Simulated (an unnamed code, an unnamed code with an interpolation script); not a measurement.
**From a coarse GW mesh to bands everywhere: Rb2NaYF6 (Fm-3m)**

G0W0 gives levels on a mesh alone; what do the bands of Rb2NaYF6 (Fm-3m) look like between the points?

Main program and level: unnamed code; LDA, Wannier functions and G0W0, plane waves, PAW.

## 1. The starting structure

Symmetry: Fm-3m, No. 225, cubic system. The conventional cell has a = 8.895 Å, b = 8.895 Å, c = 8.895 Å, α = 90.00°, β = 90.00°, γ = 90.00°. Nearest to Rb lie 12 F at 3.15 Å. Nearest to Na lie 6 F at 2.28 Å. Nearest to Y lie 6 F at 2.17 Å. F has 1 Y at 2.17 Å and 1 Na at 2.28 Å and 4 Rb at 3.15 Å nearest. Farther neighbours and most contacts between anions are not listed.

The cell and positions come from the Crystallography Open Database and are kept as given unless a step says otherwise.

## 2. LDA bands

The cheap functional maps the bands first; the places of the edges decide which points the dearer methods must see.

This step: DFT, LDA, plane waves, PAW; PAW set soft_1.

The input, input.yaml:

```yaml
crystal:
  lattice:
    - [0.0, 4.4475, 4.4475]
    - [4.4475, 0.0, 4.4475]
    - [4.4475, 4.4475, 0.0]
  atoms:
    - { symbol: Rb, position: [0.25, 0.25, 0.25] }
    - { symbol: Rb, position: [0.75, 0.75, 0.75] }
    - { symbol: Na, position: [0.5, 0.5, 0.5] }
    - { symbol: "Y", position: [0.0, 0.0, 0.0] }
    - { symbol: F, position: [0.756, 0.244, 0.244] }
    - { symbol: F, position: [0.244, 0.756, 0.244] }
    - { symbol: F, position: [0.244, 0.756, 0.756] }
    - { symbol: F, position: [0.756, 0.244, 0.756] }
    - { symbol: F, position: [0.244, 0.244, 0.756] }
    - { symbol: F, position: [0.756, 0.756, 0.244] }
kpoints:
  mp_grid: { grid: [4, 4, 4] }
  band_path:
    path:
      - [[0.0, 0.0, 0.0], [0.5, 0.0, 0.5], [0.625, 0.25, 0.625]]
      - [[0.375, 0.375, 0.75], [0.0, 0.0, 0.0], [0.5, 0.5, 0.5], [0.5, 0.25, 0.75], [0.5, 0.0, 0.5]]
    npoints: 10
hamiltonian:
  xc: lda
  pseudopotentials: { kind: paw, paw: { folder: soft_1 }, xc_functional: pbe }
scf:
  occupations: { method: fermi_dirac, width: 0.02 }
  n_extra_bands: 93
output:
  eigenvalues: true
  forces: true
  stress: true
  fatbands: true
  write_density: true
  write_potential: true
  elf: true
  volumetric_format: npy
```

The run is started by

```console
dft run input.yaml --threads 2 --pin off --max-ram 92160MiB --backend cuda --events-out ev --progress --plain --runs-dir out --devices 1 --max-vram 13GiB
```

Numbers of over 12 decimals in the logs are rounded to 6 here.

Log:

```text
scf.n_extra_bands = 93 over 40 filled bands (N_el = 80.0): the run solves 133 bands
GPUs: using 1 of 1 available (devices: 1).
Engine: dft, x86_64-unknown-linux-gnu
Pseudopotentials: kind: paw
Pseudopotential: Rb, paw, valence charge 9, recommended cutoff 420 eV (normal), soft_1/Rb.paw
Pseudopotential: Na, paw, valence charge 9, recommended cutoff 420 eV (normal), soft_1/Na.paw
Pseudopotential: Y, paw, valence charge 11, recommended cutoff 420 eV (normal), soft_1/Y.paw
Pseudopotential: F, paw, valence charge 7, recommended cutoff 420 eV (normal), soft_1/F.paw
Functional definition: SPW92
  exchange = slater_x
  correlation = pw_c
device memory: the entry about to start is reckoned to put 4.3 GiB on a device that reports 43.9 GiB free (of which the cap on the GPU budget leaves the run 13.0 GiB)
GPU FFT provider: cuFFT
GPU libraries: cuBLAS 13.8.2, cuFFT 12.4.0, cuSOLVER 12.3.4
Crystal: 10 atoms, lattice volume = 175.945 Å³
Basis set: ecut = 420 eV, 3479 PW (Γ)
Bands: 133, of which v1, the nominal top of the filled ones, is band 40 counted from 1 (39 counted from 0)
Symmetry: 48 space group operations
Space group: Fm-3m (ITA 225), of the structure as read, at distance tolerance 5.6e-5 Å
k-points: 8 of 64
Non-local potential: Rb, projectors of the file, l = 0: 3, l = 1: 2, l = 2: 2
Non-local potential: Na, projectors of the file, l = 0: 3, l = 1: 2, l = 2: 1
Non-local potential: Y, projectors of the file, l = 0: 3, l = 1: 2, l = 2: 2, l = 3: 1
Non-local potential: F, projectors of the file, l = 0: 2, l = 1: 2, l = 2: 1
PAW form: soft (Blöchl's): semilocal exchange-correlation on the pseudo side does not see the compensation charge
PAW frozen core: Rb, regenerated for the run's functional, and the local potential with it (the file was generated under x = pbe(κ = 0.804, μ = 0.219515), c = pbe(β = 0.066725))
PAW frozen core: Na, regenerated for the run's functional, and the local potential with it (the file was generated under x = pbe(κ = 0.804, μ = 0.219515), c = pbe(β = 0.066725))
PAW frozen core: Y, regenerated for the run's functional, and the local potential with it (the file was generated under x = pbe(κ = 0.804, μ = 0.219515), c = pbe(β = 0.066725))
PAW frozen core: F, regenerated for the run's functional, and the local potential with it (the file was generated under x = pbe(κ = 0.804, μ = 0.219515), c = pbe(β = 0.066725))
PAW one-centre angular grid: Rb, 110 points (default); XC on 64 Gauss nodes
PAW one-centre angular grid: Na, 110 points (default); XC on 64 Gauss nodes
PAW one-centre angular grid: Y, 590 points (default); XC on 64 Gauss nodes
PAW one-centre angular grid: F, 110 points (default); XC on 64 Gauss nodes
Initial density: superposition of atomic densities (chi_scale 0.1, normalization cell, long waves kept (reshape's long-wave potential 0.00 eV rms))
Initial wavefunctions: pseudopotential atomic-orbital guess
GPU buffer pool allocated for 91125 grid points (all kernels)
GPU transforms: local potential and band sums: pruned to the plane-wave sphere, on 45×45×45
Functional: x = slater, c = lda
SCF iter   1: F=—  HF=-16343.646143 eV  |F-HF|=—  |Δ(HF+E_count)|=         —  Δρ=1.61e-1  dr2=3.87e1  ethr=3.10e-3  ⟨swp⟩=6.0  Hψ=5536  notcnv=0  defer=338
preconditioner: auto → Resta (q_TF=auto, 2.392 Å⁻¹)  ε∞=1.6  [insulator: Δε(μ)=3.507 eV  Ē_g=27.346 eV  σ=0.020 eV  W_gap=1.00  n_scr=50 (ndim 8)  ℏωp=21.7 eV  f_vac=0.000  D(μ)=0.00/eV (n_scr^D=0)  ε∞_Penn≈1.6]
SCF iter   2: F=—  HF=-16335.111926 eV  |F-HF|=—  |Δ(HF+E_count)|=    8.53e0  Δρ=5.94e-2  dr2=7.09e0  ethr=3.10e-3  ⟨swp⟩=2.0  Hψ=1594  notcnv=0  defer=694
SCF iter   3: F=—  HF=-16333.005561 eV  |F-HF|=—  |Δ(HF+E_count)|=    2.11e0  Δρ=1.17e-2  dr2=3.49e-1  ethr=3.10e-3  ⟨swp⟩=2.9  Hψ=766  notcnv=0  defer=694
SCF iter   4: F=—  HF=-16332.874758 eV  |F-HF|=—  |Δ(HF+E_count)|=   1.31e-1  Δρ=1.51e-3  dr2=2.26e-3  ethr=4.37e-4  ⟨swp⟩=2.0  Hψ=1274  notcnv=0  defer=694
SCF iter   5: F=—  HF=-16332.874900 eV  |F-HF|=—  |Δ(HF+E_count)|=   1.42e-4  Δρ=2.56e-4  dr2=7.24e-5  ethr=2.83e-6  ⟨swp⟩=2.0  Hψ=709  notcnv=0  defer=694
SCF iter   6: F=—  HF=-16332.875056 eV  |F-HF|=—  |Δ(HF+E_count)|=   1.57e-4  Δρ=4.85e-5  dr2=2.68e-6  ethr=9.05e-8  ⟨swp⟩=2.2  Hψ=622  notcnv=0  defer=694
SCF iter   7: F=—  HF=-16332.875056 eV  |F-HF|=—  |Δ(HF+E_count)|=   5.68e-8  Δρ=1.34e-5  dr2=2.53e-7  ethr=1.25e-10  ⟨swp⟩=19.9  Hψ=11630  notcnv=0
SCF iter   8: F=-16332.875056 eV  HF=-16332.875056 eV  |F-HF|=9.97e-10  |Δ(HF+E_count)|=   5.31e-8  Δρ=2.23e-6  dr2=6.11e-9  ethr=1.25e-10  ⟨swp⟩=9.2  Hψ=3668  notcnv=0
SCF 1 converged in 8 iterations: F = -16332.875056 eV  dr2 = 6.11e-9
[...]
device memory: the entry about to start is reckoned to put 3.2 GiB on a device that reports 47.3 GiB free (of which the cap on the GPU budget leaves the run 13.0 GiB)
NSCF: frozen V_eff on 62 k-points
SCF converged after 8 iterations
Free energy (F): -16332.875056 eV
Harris-Foulkes:  -16332.875056 eV  (|F-HF|=9.97e-10)
Internal energy: -16332.875056 eV  (E = F + TS)
E sigma→0 (E₀):  -16332.875056 eV
Fermi energy:    4.430172 eV
--- Per-component energies (eV) ---
  E_band       = -704.478315
  E_kinetic    = 1971.340661
  E_local      = -6977.552715  (includes V_loc(G=0)·N_el)
  E_nonlocal   = 1226.608921
  E_hartree    = 2420.262397
  E_xc         = -913.392942
  E_vxc        = -1098.892204  (∫ρ·V_xc dr)
  E_paw        = -9194.381259  (= ΣΔE_a)
  E_vpaw       = -666.515915  (= ΣTr[D̂ρ^β])
  E_aug_tail   = 0.004243  (compensation charges beyond the density's cutoff)
  E_ewald      = -4867.456865
  E_core_change = 1.692503  (= ΣΔE_core)
  E_smearing   = -0.000000  (= −TS)
  E_closure    = -0.000000  (closes the sum)
  Σ components = -16332.875056   (vs F -16332.875056, Δ=0.00e0)
--- Forces (eV/Å), atoms counted from 1 ---
  atom   1  Rb     0.00000000     0.00000000    -0.00000000
  atom   2  Rb     0.00000000    -0.00000000    -0.00000000
  atom   3  Na     0.00000000    -0.00000000    -0.00000000
  atom   4  Y      0.00000000    -0.00000000    -0.00000000
  atom   5  F     -0.29573415    -0.00000000    -0.00000000
  atom   6  F      0.00000000    -0.29573415    -0.00000000
  atom   7  F      0.29573415     0.00000000    -0.00000000
  atom   8  F     -0.00000000     0.29573415     0.00000000
  atom   9  F      0.00000000    -0.00000000    -0.29573415
  atom  10  F     -0.00000000    -0.00000000     0.29573415
  max |Σ_I F_I| component: 5.55e-17 eV/Å
--- Stress (GPa, compression-positive) ---
       -4.342475       0.000000       0.000000
       -0.000000      -4.342475       0.000000
        0.000000      -0.000000      -4.342475
  P = ⅓ Tr σ = -4.3425 GPa (-43.425 kbar)
--- Band table (eV; the first three rows and the last of 8) ---
  k-point 0: bands = [... 36 lower, 1.0975, 1.2608, 1.2608, 1.2608, 7.5526, 9.5195, 9.5195, 9.5195, ... 89 higher]
  k-point 1: bands = [... 36 lower, 1.0540, 1.1759, 1.1759, 1.2026, 8.2053, 9.5650, 9.5650, 9.5751, ... 89 higher]
  k-point 2: bands = [... 36 lower, 1.0204, 1.0436, 1.0436, 1.1048, 9.5169, 9.6101, 9.6101, 9.7009, ... 89 higher]
  k-point 7: bands = [... 36 lower, 0.9015, 0.9015, 1.1233, 1.1233, 9.6456, 9.6456, 9.7147, 10.4261, ... 89 higher]
```

Elapsed: 18 s, on 1 × NVIDIA H100 80GB HBM3 (shared by 6 runs) with 2 threads of AMD EPYC 7R13 (Zen 3), shared host; peak memory 1 GiB.

Reading the cycles: dr2 is the Hartree energy of the density residual (eV), the measure of convergence; HF is the Harris–Foulkes estimate of the energy, which meets the free energy F at convergence.

Numbers from this step:

```
pressure             : -4.342 GPa
filled bands         : 40
gap                  : 6.292 eV
valence top at       : Γ
conduction bottom at : Γ
least direct gap     : 6.292 eV
```

The gap is direct, at Γ. The pressure of -4 GPa says that this functional would shrink the cell; it is kept.

Valence density in the ac plane of the conventional cell at fractional y = 0.000, with atoms of Na and Y and F within 0.2 Å of it. It is the smooth field of the valence electrons, not physical close to the nuclei.

Values in e/Å³, 13 rows by 16 columns, each cell a mean:
```
 3  1  1  4  4  1  0  4  7  1  0  3  5  1  1  3
 1  0  0  0  0  0  0  0  0  0  0  0  0  0  0  1
 5  1  0  0  0  0  0  3  4  1  0  0  0  0  0  4
 6  1  0  0  0  0  0  5  8  1  0  0  0  0  0  4
 0  0  0  0  0  0  0  1  1  0  0  0  0  0  0  0
 3  0  0  1  3  1  0  2  2  1  0  2  2  0  0  2
14  1  0  5  9  2  1  3  3  2  1  7  8  1  0  9
 1  0  0  1  1  0  0  1  2  1  0  1  1  0  0  1
 1  0  0  0  0  0  0  1  2  0  0  0  0  0  0  1
 8  1  0  0  0  0  0  6  9  1  0  0  0  0  0  6
 3  1  0  0  0  0  0  1  2  0  0  0  0  0  0  2
 1  0  0  0  0  0  0  0  0  0  0  0  0  0  0  1
 3  1  1  6  6  1  0  7 11  1  0  4  7  1  1  3
```
Columns run along a (8.9 Å), rows up along c (8.9 Å), edges of the conventional cell, whose origin can differ from the input's. Atoms in or near the plane, at fractional coordinates: Na at (0.50, 0.00), Na at (0.00, 0.50), Y at (0.00, 0.00), Y at (0.50, 0.50), F at (0.24, 0.00), F at (0.74, 0.50), F at (0.76, 0.00), F at (0.26, 0.50), F at (0.00, 0.24), F at (0.50, 0.74), F at (0.50, 0.26), F at (0.00, 0.76).

Electrostatic potential energy in the ac plane of the conventional cell at fractional y = 0.000, with atoms of Na and Y and F within 0.2 Å of it. With pseudopotentials it is smooth inside the atoms' cores, unlike the true potential.

Ten even steps from '_' (-50 eV) to '@' (10 eV), each cell a mean:
```
____==%%##--..==%%@@%%::____**@@@@**::::==%%**::__
..--**%%@@##**%%@@@@@@##++**%%@@@@@@##**%%@@##++::
**##%%@@@@@@@@@@@@@@@@@@@@@@@@@@@@@@@@@@@@@@%%%%**
%%%%@@@@@@@@@@@@@@@@@@@@@@@@@@@@@@@@@@@@@@@@@@@@%%
--**@@@@@@@@@@@@@@@@@@##==++@@@@@@@@@@@@@@@@@@%%--
..--%%@@@@@@@@@@@@@@@@--..::**@@@@@@@@@@@@@@@@**..
::++@@@@@@@@@@@@@@@@@@==..::**@@@@@@@@@@@@@@@@##--
##@@@@@@@@@@@@@@@@@@@@##++**@@@@@@@@@@@@@@@@@@@@%%
@@@@@@@@@@@@@@@@@@@@@@%%%%%%%%@@@@@@@@@@@@@@@@@@@@
%%%%@@@@@@@@@@@@@@@@##++==++##%%@@@@@@@@@@@@@@@@%%
::++%%@@@@**==++%%%%++..____--##%%**====%%@@@@##--
__..##@@%%--..::**##--______..**%%--....++@@@@==__
__::%%@@%%==..--##%%==______::**%%==::::**@@@@++__
++##@@@@@@%%**##@@%%**--..::++%%@@%%**##@@@@@@%%**
@@@@@@@@@@@@@@@@@@@@%%##****%%@@@@@@@@@@@@@@@@@@@@
@@@@@@@@@@@@@@@@@@@@@@%%%%%%@@@@@@@@@@@@@@@@@@@@@@
==##@@@@@@@@@@@@@@@@@@++--==%%@@@@@@@@@@@@@@@@@@++
..==@@@@@@@@@@@@@@@@%%--..::**@@@@@@@@@@@@@@@@**::
..==@@@@@@@@@@@@@@@@@@++::--##@@@@@@@@@@@@@@@@**::
++##@@@@@@@@@@@@@@@@@@@@##%%@@@@@@@@@@@@@@@@@@@@**
%%%%@@@@@@@@@@@@@@@@@@@@@@@@@@@@@@@@@@@@@@@@@@%%%%
==++##@@@@@@@@@@@@@@@@%%%%%%@@@@@@@@@@@@@@@@%%**++
__..++%%%%++==**@@@@%%++::--##@@@@%%====##%%##--__
____==%%**::..--%%@@##..____++@@@@++....==%%**..__
```
Columns run along a (8.9 Å; values clipped at the 3rd and 97th percentile), rows up along c (8.9 Å), edges of the conventional cell, whose origin can differ from the input's. Atoms in or near the plane, at fractional coordinates: Na at (0.50, 0.00), Na at (0.00, 0.50), Y at (0.00, 0.00), Y at (0.50, 0.50), F at (0.24, 0.00), F at (0.74, 0.50), F at (0.76, 0.00), F at (0.26, 0.50), F at (0.00, 0.24), F at (0.50, 0.74), F at (0.50, 0.26), F at (0.00, 0.76).

(Part 1 of 3 ends here.)

[Paths, hosts, dates, memory and timing lines, banners, echoed tables and standing remarks are left out of the program output.]

[Logs are printed without paths, hosts, clocks, repeated set-up lines and the standing remarks that a program may print on its own settings, such as how far it seeks lower states.]

[Runs of the session that timed out or met a known fault of the program may be left out.]

[Hosts, paths, dates, database ids (printed as entryN), source tags and the programs' standing remarks are cut or masked in the printed files.]
